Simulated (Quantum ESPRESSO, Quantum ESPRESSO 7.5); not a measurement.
**KMgF3 (cubic perovskite type): gap and tunnelling decay against the lattice constant**

Wanted: energy, gap and decay constants of KMgF3 (cubic perovskite type) over a range of lattice constants.

Calculated with Quantum ESPRESSO 7.5; plane-wave DFT, PBE, GBRV ultrasoft pseudopotentials.

## Step 1: The starting structure

Symmetry: Pm-3m, No. 221, cubic system. Conventional cell: a = 3.905 Å, b = 3.905 Å, c = 3.905 Å, α = 90.00°, β = 90.00°, γ = 90.00°. Nearest to K lie 12 F at 2.76 Å. Nearest to F lie 2 Mg at 1.95 Å and 4 K at 2.76 Å. Nearest to Mg lie 6 F at 1.95 Å. Farther neighbours and most contacts between anions are not listed.

## Step 2: Self-consistent run, a = 3.905 Å

pwcond needs a cell whose third axis lies along the current and stands perpendicular to the other two.

Input file a0.scf.in:

```
&control
  prefix = 'a0.scf'
  outdir = './out'
  pseudo_dir = './pseudo'
  calculation = 'scf'
  tprnfor = .true.
/
&system
  ibrav = 0
  nat = 5
  ntyp = 3
  ecutwfc = 40
  ecutrho = 200
  occupations = 'fixed'
  nbnd = 24
/
&electrons
  conv_thr = 1e-09
  mixing_beta = 0.6
  electron_maxstep = 120
/
ATOMIC_SPECIES
  K   39.0983  k_pbe_v1.4.uspp.F.UPF
  F   18.9984  f_pbe_v1.4.uspp.F.UPF
  Mg  24.3050  mg_pbe_v1.4.uspp.F.UPF
CELL_PARAMETERS angstrom
  3.90500000000000 0.00000000000000 0.00000000000000
  0.00000000000000 3.90500000000000 0.00000000000000
  0.00000000000000 0.00000000000000 3.90500000000000
ATOMIC_POSITIONS crystal
  K   0.000000000000 0.000000000000 0.000000000000
  F   0.500000000000 0.500000000000 0.000000000000
  Mg  0.500000000000 0.500000000000 0.500000000000
  F   0.500000000000 0.000000000000 0.500000000000
  F   0.000000000000 0.500000000000 0.500000000000
K_POINTS automatic
  6 6 6 0 0 0
```

Started as:

```bash
$ OMP_NUM_THREADS=1 mpirun -n 2 pw.x -nk 2 -in a0.scf.in > a0.scf.out
```

The log of the run:

```text
Program PWSCF v.7.5 starts
[citation notice left out]

     Parallel version (MPI & OpenMP), running on       2 processor cores
     Number of MPI processes:                 2
     Threads/MPI process:                     1

     MPI processes distributed on     1 nodes
[...]
Current dimensions of program PWSCF are:
     Max number of different atomic species (ntypx) = 10
     Max number of k-points (npk) =  40000
     Max angular momentum in pseudopotentials (lmaxx) =  4
     Message from routine setup:
     using ibrav=0 with symmetry is DISCOURAGED, use correct ibrav instead

     K-points division:     npool     =       2
     Subspace diagonalization in iterative solution of the eigenvalue problem:
     a serial algorithm will be used

     G-vector sticks info
     --------------------
     sticks:   dense  smooth     PW     G-vecs:    dense   smooth      PW
     Sum         869     681    221                19213    13613    2373

     Using Slab Decomposition

     bravais-lattice index     =            0
     lattice parameter (alat)  =       7.3794  a.u.
     unit-cell volume          =     401.8461 (a.u.)^3
     number of atoms/cell      =            5
     number of atomic types    =            3
     number of electrons       =        40.00
     number of Kohn-Sham states=           24
     kinetic-energy cutoff     =      40.0000  Ry
     charge density cutoff     =     200.0000  Ry
     scf convergence threshold =      1.0E-09
     mixing beta               =       0.6000
     number of iterations used =            8  plain     mixing
     Exchange-correlation=  SLA  PW   PBX  PBC
                           (   1   4   3   4   0   0   0)

     celldm(1)=   7.379381  celldm(2)=   0.000000  celldm(3)=   0.000000
     celldm(4)=   0.000000  celldm(5)=   0.000000  celldm(6)=   0.000000

     crystal axes: (cart. coord. in units of alat)
               a(1) = (   1.000000   0.000000   0.000000 )
               a(2) = (   0.000000   1.000000   0.000000 )
               a(3) = (   0.000000   0.000000   1.000000 )

     reciprocal axes: (cart. coord. in units 2 pi/alat)
               b(1) = (  1.000000  0.000000  0.000000 )
               b(2) = (  0.000000  1.000000  0.000000 )
               b(3) = (  0.000000  0.000000  1.000000 )

     PseudoPot. # 1 for K  read from file:
     ./pseudo/k_pbe_v1.4.uspp.F.UPF
     Pseudo is Ultrasoft + core correction, Zval =  9.0
     Generated by new atomic code, or converted to UPF format
     Using radial grid of  841 points,  6 beta functions with:
                l(1) =   0
                l(2) =   0
                l(3) =   1
                l(4) =   1
                l(5) =   2
                l(6) =   2
     Q(r) pseudized with  6 coefficients,  rinner =    1.500   1.500   1.500
                                                       1.500   1.500

     PseudoPot. # 2 for F  read from file:
     ./pseudo/f_pbe_v1.4.uspp.F.UPF
     Pseudo is Ultrasoft, Zval =  7.0
     Generated by new atomic code, or converted to UPF format
     Using radial grid of  799 points,  4 beta functions with:
                l(1) =   0
                l(2) =   0
                l(3) =   1
                l(4) =   1
     Q(r) pseudized with  8 coefficients,  rinner =    0.950   0.950   0.950

     PseudoPot. # 3 for Mg read from file:
     ./pseudo/mg_pbe_v1.4.uspp.F.UPF
     Pseudo is Ultrasoft, Zval = 10.0
     Generated by new atomic code, or converted to UPF format
     Using radial grid of  821 points,  7 beta functions with:
                l(1) =   0
                l(2) =   0
                l(3) =   0
                l(4) =   1
                l(5) =   1
                l(6) =   2
                l(7) =   2
     Q(r) pseudized with  8 coefficients,  rinner =    1.200   1.200   1.200
                                                       1.200   1.200

     atomic species   valence    mass     pseudopotential
     K                 9.00    39.09830     K ( 1.00)
     F                 7.00    18.99840     F ( 1.00)
     Mg               10.00    24.30500     Mg( 1.00)

     48 Sym. Ops., with inversion, found

   Cartesian axes

     site n.     atom                  positions (alat units)
         1        K      tau(   1) = (   0.0000000   0.0000000   0.0000000  )
         2        F      tau(   2) = (   0.5000000   0.5000000   0.0000000  )
         3        Mg     tau(   3) = (   0.5000000   0.5000000   0.5000000  )
         4        F      tau(   4) = (   0.5000000   0.0000000   0.5000000  )
         5        F      tau(   5) = (   0.0000000   0.5000000   0.5000000  )

     number of k points=    20
                       cart. coord. in units 2pi/alat
        k(    1) = (   0.0000000   0.0000000   0.0000000), wk =   0.0092593
        k(    2) = (   0.0000000   0.0000000   0.1666667), wk =   0.0555556
        k(    3) = (   0.0000000   0.0000000   0.3333333), wk =   0.0555556
        k(    4) = (   0.0000000   0.0000000  -0.5000000), wk =   0.0277778
        k(    5) = (   0.0000000   0.1666667   0.1666667), wk =   0.1111111
        k(    6) = (   0.0000000   0.1666667   0.3333333), wk =   0.2222222
        k(    7) = (   0.0000000   0.1666667  -0.5000000), wk =   0.1111111
        k(    8) = (   0.0000000   0.3333333   0.3333333), wk =   0.1111111
        k(    9) = (   0.0000000   0.3333333  -0.5000000), wk =   0.1111111
        k(   10) = (   0.0000000  -0.5000000  -0.5000000), wk =   0.0277778
[...]
k(   20) = (  -0.5000000  -0.5000000  -0.5000000), wk =   0.0092593

     Dense  grid:    19213 G-vectors     FFT dimensions: (  36,  36,  36)

     Smooth grid:    13613 G-vectors     FFT dimensions: (  30,  30,  30)

     Estimated max dynamical RAM per process >      56.61 MB

     Estimated total dynamical RAM >     108.54 MB

     Initial potential from superposition of free atoms

     starting charge      39.1964, renormalised to      40.0000
     Starting wfcs are   25 randomized atomic wfcs

     total cpu time spent up to now is        0.9 secs

     per-process dynamical memory:    30.5 Mb

     Self-consistent Calculation

     iteration #  1     ecut=    40.00 Ry     beta= 0.60
     Davidson diagonalization with overlap
     ethr =  1.00E-02,  avg # of iterations =  7.2

     Threshold (ethr) on eigenvalues was too large:
     Diagonalizing with lowered threshold

     Davidson diagonalization with overlap
     ethr =  8.26E-04,  avg # of iterations =  2.6

     total cpu time spent up to now is        1.6 secs

     total energy              =    -328.77842053 Ry
     estimated scf accuracy    <       0.31165724 Ry

     iteration #  2     ecut=    40.00 Ry     beta= 0.60
[...]
total energy              =    -328.86130095 Ry
     estimated scf accuracy    <       0.09370895 Ry

     iteration #  3     ecut=    40.00 Ry     beta= 0.60
[...]
total energy              =    -328.87961421 Ry
     estimated scf accuracy    <       0.00270890 Ry

     iteration #  4     ecut=    40.00 Ry     beta= 0.60
[...]
total energy              =    -328.88001842 Ry
     estimated scf accuracy    <       0.00016969 Ry

     iteration #  5     ecut=    40.00 Ry     beta= 0.60
[...]
total energy              =    -328.88004573 Ry
     estimated scf accuracy    <       0.00000451 Ry

     iteration #  6     ecut=    40.00 Ry     beta= 0.60
[...]
total energy              =    -328.88004767 Ry
     estimated scf accuracy    <       0.00000049 Ry

     iteration #  7     ecut=    40.00 Ry     beta= 0.60
[...]
total energy              =    -328.88004784 Ry
     estimated scf accuracy    <          2.5E-09 Ry

     iteration #  8     ecut=    40.00 Ry     beta= 0.60
[...]
total energy              =    -328.88004785 Ry
     estimated scf accuracy    <          1.5E-09 Ry

     iteration #  9     ecut=    40.00 Ry     beta= 0.60
[...]
End of self-consistent calculation

          k = 0.0000 0.0000 0.0000 (  1743 PWs)   bands (ev):

   -67.1183 -33.9091 -33.9091 -33.9091 -22.1600 -16.8985 -16.1669 -16.1669
    -5.6530  -5.6530  -5.6530   0.8530   0.8530   0.8530   2.6927   2.6927
     2.6927   3.0616   3.0616   3.0616  11.1818  13.5572  13.5572  15.7642

          k = 0.0000 0.0000 0.1667 (  1739 PWs)   bands (ev):

   -67.1183 -33.9117 -33.9091 -33.9091 -22.1498 -16.8656 -16.2040 -16.1642
    -5.6432  -5.6351  -5.6351   0.8723   0.8820   0.8820   2.6205   2.6310
     2.6310   2.7825   3.0009   3.0009  11.6832  13.8201  13.8837  15.9360

          k = 0.0000 0.0000 0.3333 (  1727 PWs)   bands (ev):

   -67.1182 -33.9168 -33.9089 -33.9089 -22.1292 -16.7898 -16.2883 -16.1589
    -5.6246  -5.5983  -5.5983   0.9428   0.9428   0.9777   2.1959   2.4806
     2.5088   2.5088   2.8784   2.8784  12.8859  14.3753  14.5241  16.2888

          k = 0.0000 0.0000-0.5000 (  1686 PWs)   bands (ev):

   -67.1182 -33.9193 -33.9089 -33.9089 -22.1188 -16.7429 -16.3394 -16.1562
    -5.6139  -5.5790  -5.5790   0.9750   0.9750   1.1172   1.8317   2.4137
     2.4495   2.4495   2.8154   2.8154  13.9018  14.4916  14.6718  16.3820

          k = 0.0000 0.1667 0.1667 (  1727 PWs)   bands (ev):

   -67.1183 -33.9116 -33.9116 -33.9090 -22.1404 -16.8301 -16.2190 -16.1821
    -5.6698  -5.6178  -5.6040   0.6598   0.9224   1.1498   2.3135   2.5714
     2.5979   2.7334   2.9286   3.0282  12.1237  14.0717  14.1849  16.0332

          k = 0.0000 0.1667 0.3333 (  1725 PWs)   bands (ev):

   -67.1182 -33.9167 -33.9115 -33.9089 -22.1215 -16.7465 -16.2943 -16.1848
    -5.6679  -5.5999  -5.5825   0.5767   1.0105   1.3957   1.8459   2.3735
     2.4526   2.7422   2.7787   2.9573  13.2174  14.5782  14.8167  16.2212

[...]
highest occupied, lowest unoccupied level (ev):     3.3797   11.1818

!    total energy              =    -328.88004785 Ry
     estimated scf accuracy    <          7.3E-11 Ry

     The total energy is the sum of the following terms:
     one-electron contribution =    -175.56010723 Ry
     hartree contribution      =     105.49243243 Ry
     xc contribution           =     -54.63153675 Ry
     ewald contribution        =    -204.18083629 Ry

     convergence has been achieved in   9 iterations

     Forces acting on atoms (cartesian axes, Ry/au):

     atom    1 type  1   force =     0.00000000    0.00000000    0.00000000
     atom    2 type  2   force =     0.00000000    0.00000000    0.00000000
     atom    3 type  3   force =     0.00000000    0.00000000    0.00000000
     atom    4 type  2   force =     0.00000000    0.00000000    0.00000000
     atom    5 type  2   force =     0.00000000    0.00000000    0.00000000

     Total force =     0.000000     Total SCF correction =     0.000000

[...]
=------------------------------------------------------------------------------=
   JOB DONE.
=------------------------------------------------------------------------------=
```

Wall time 5.8 s (2 MPI ranks of Intel Xeon 6975P-C (Granite Rapids), shared host); peak memory 0.22 GiB.

Numbers from this step:

| Property | Result |
| --- | --- |
| free energy | -4474.6410 eV |
| valence top, on the run's zero | 3.380 eV |
| conduction bottom, on the run's zero | 11.18 eV |
| gap by band count | 7.802 eV |

(Continued in part 2 of 4.)

[Logs are printed without paths, hosts, clocks, repeated set-up lines and the standing remarks that a program may print on its own settings, such as how far it seeks lower states.]

[Hosts, paths, dates, database ids (printed as entryN), source tags and the programs' standing remarks are cut or masked in the printed files.]

[Maps of the electrostatic potential energy from the unnamed code leave out the sawtooth potential of an applied field or a dipole correction, so their vacuum need not be flat; planar profiles and work functions include it.]
